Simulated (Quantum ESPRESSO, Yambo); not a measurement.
An input for Quantum ESPRESSO 7.5 (BP (honeycomb monolayer)):

```
&control
  calculation = 'nscf'
  prefix = 'x'
  outdir = 'o'
  pseudo_dir = 'pseudo'
/
&system
  ibrav = 0
  nat = 2
  ntyp = 2
  ecutwfc = 68.0
  nbnd = 156
  force_symmorphic = .true.
/
&electrons
  conv_thr = 1e-9
  electron_maxstep = 80
  diago_full_acc = .true.
  diago_thr_init = 5e-6
/
ATOMIC_SPECIES
  B 10.81 B.upf
  P 30.974 P.upf
CELL_PARAMETERS angstrom
  3.2130031113 0.0000000002 0.0000000000
  -1.6065015558 2.7825423167 0.0000000000
  0.0000000000 0.0000000000 14.0000000000
ATOMIC_POSITIONS crystal
  B 0.3333333333 0.6666666667 0.5000000000
  P 0.6666666667 0.3333333333 0.5000000000
K_POINTS automatic
  6 6 1 0 0 0
```

```sh
OMP_NUM_THREADS=1 mpirun -n 4 pw.x -nk 4 -in pw.in > pw.out
```

Q: Estimate wall time and host memory on 4 MPI ranks of Arm Neoverse V2, shared host.

It took 16 s; on shared hardware allow 8.2 s to 33 s. Peak host memory was 0.64 GiB.

[Paths, hosts, dates, memory and timing lines, banners, echoed tables and standing remarks are left out of the program output.]

[Logs are printed without paths, hosts, clocks, repeated set-up lines and the standing remarks that a program may print on its own settings, such as how far it seeks lower states.]

[Runs of the session that timed out or met a known fault of the program may be left out.]

[Hosts, paths, dates, database ids (printed as entryN), source tags and the programs' standing remarks are cut or masked in the printed files.]
